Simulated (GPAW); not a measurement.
Computed results, one entry a study.

**Nb2NOS MXene monolayer: simulated STM images**

The cell holds 5 atoms: 1 S, 2 Nb, 1 N and 1 O. Its edges and angles: a = 3.175 Å, b = 3.175 Å, c = 23.067 Å, α = 90.0°, β = 90.0°, γ = 120.0°. Vacuum lies along c.

```
method                              : GPAW, PAW setups; slab in vacuum (and 1 further level or step)
program                             : GPAW 26.7.0
settings of one run                 : mode pw, cutoff 500 eV, PBE, k mesh (12, 12), fermi-dirac smearing, smearing width 0.05 eV, nbands 160, dipole on, probe 6.8 Å, height 3.5 Å, vac 9 Å, STM (-0.5, 0.5) V
cost                                : 2 runs, 14 min in all on 1 thread of Intel Xeon 6975P-C (Granite Rapids), shared host (the runs of this entry)
notes                               : The images are of Tersoff-Hamann type: an s-wave tip, no tip-sample forces, heights closer than in a microscope. The cell holds an odd number of electrons, so without spin polarisation it must come out metallic and without a moment, whatever its true state. The layer’s cell and atoms come from the relaxation; spin-orbit coupling and temperature are left out.
work function, upper and lower face : 5.401 and 5.377 eV
dipole along the normal             : -0.00145 e Å
corrugation at -0.5 V               : 0.260 Å as printed, 0.12 Å or less without short-wave noise
corrugation at 0.5 V                : 0.268 Å as printed, 0.13 Å or less without short-wave noise
```

At -0.5 V and 0.5 V GPAW's map carries short-wave noise, which can't be real at this height: without waves under 1.5 Å it spans 0.12 Å against 0.26 Å printed and 0.13 Å against 0.27 Å printed. The reading below uses the filtered value, which may still be too high. The tip height varies by 0.12 to 0.13 Å over the cell, much the same at every bias tried. Negative sample bias images filled states, positive bias empty ones.

[Logs are printed without paths, hosts, clocks, repeated set-up lines and the standing remarks that a program may print on its own settings, such as how far it seeks lower states.]

[Hosts, paths, dates, database ids (printed as entryN), source tags and the programs' standing remarks are cut or masked in the printed files.]
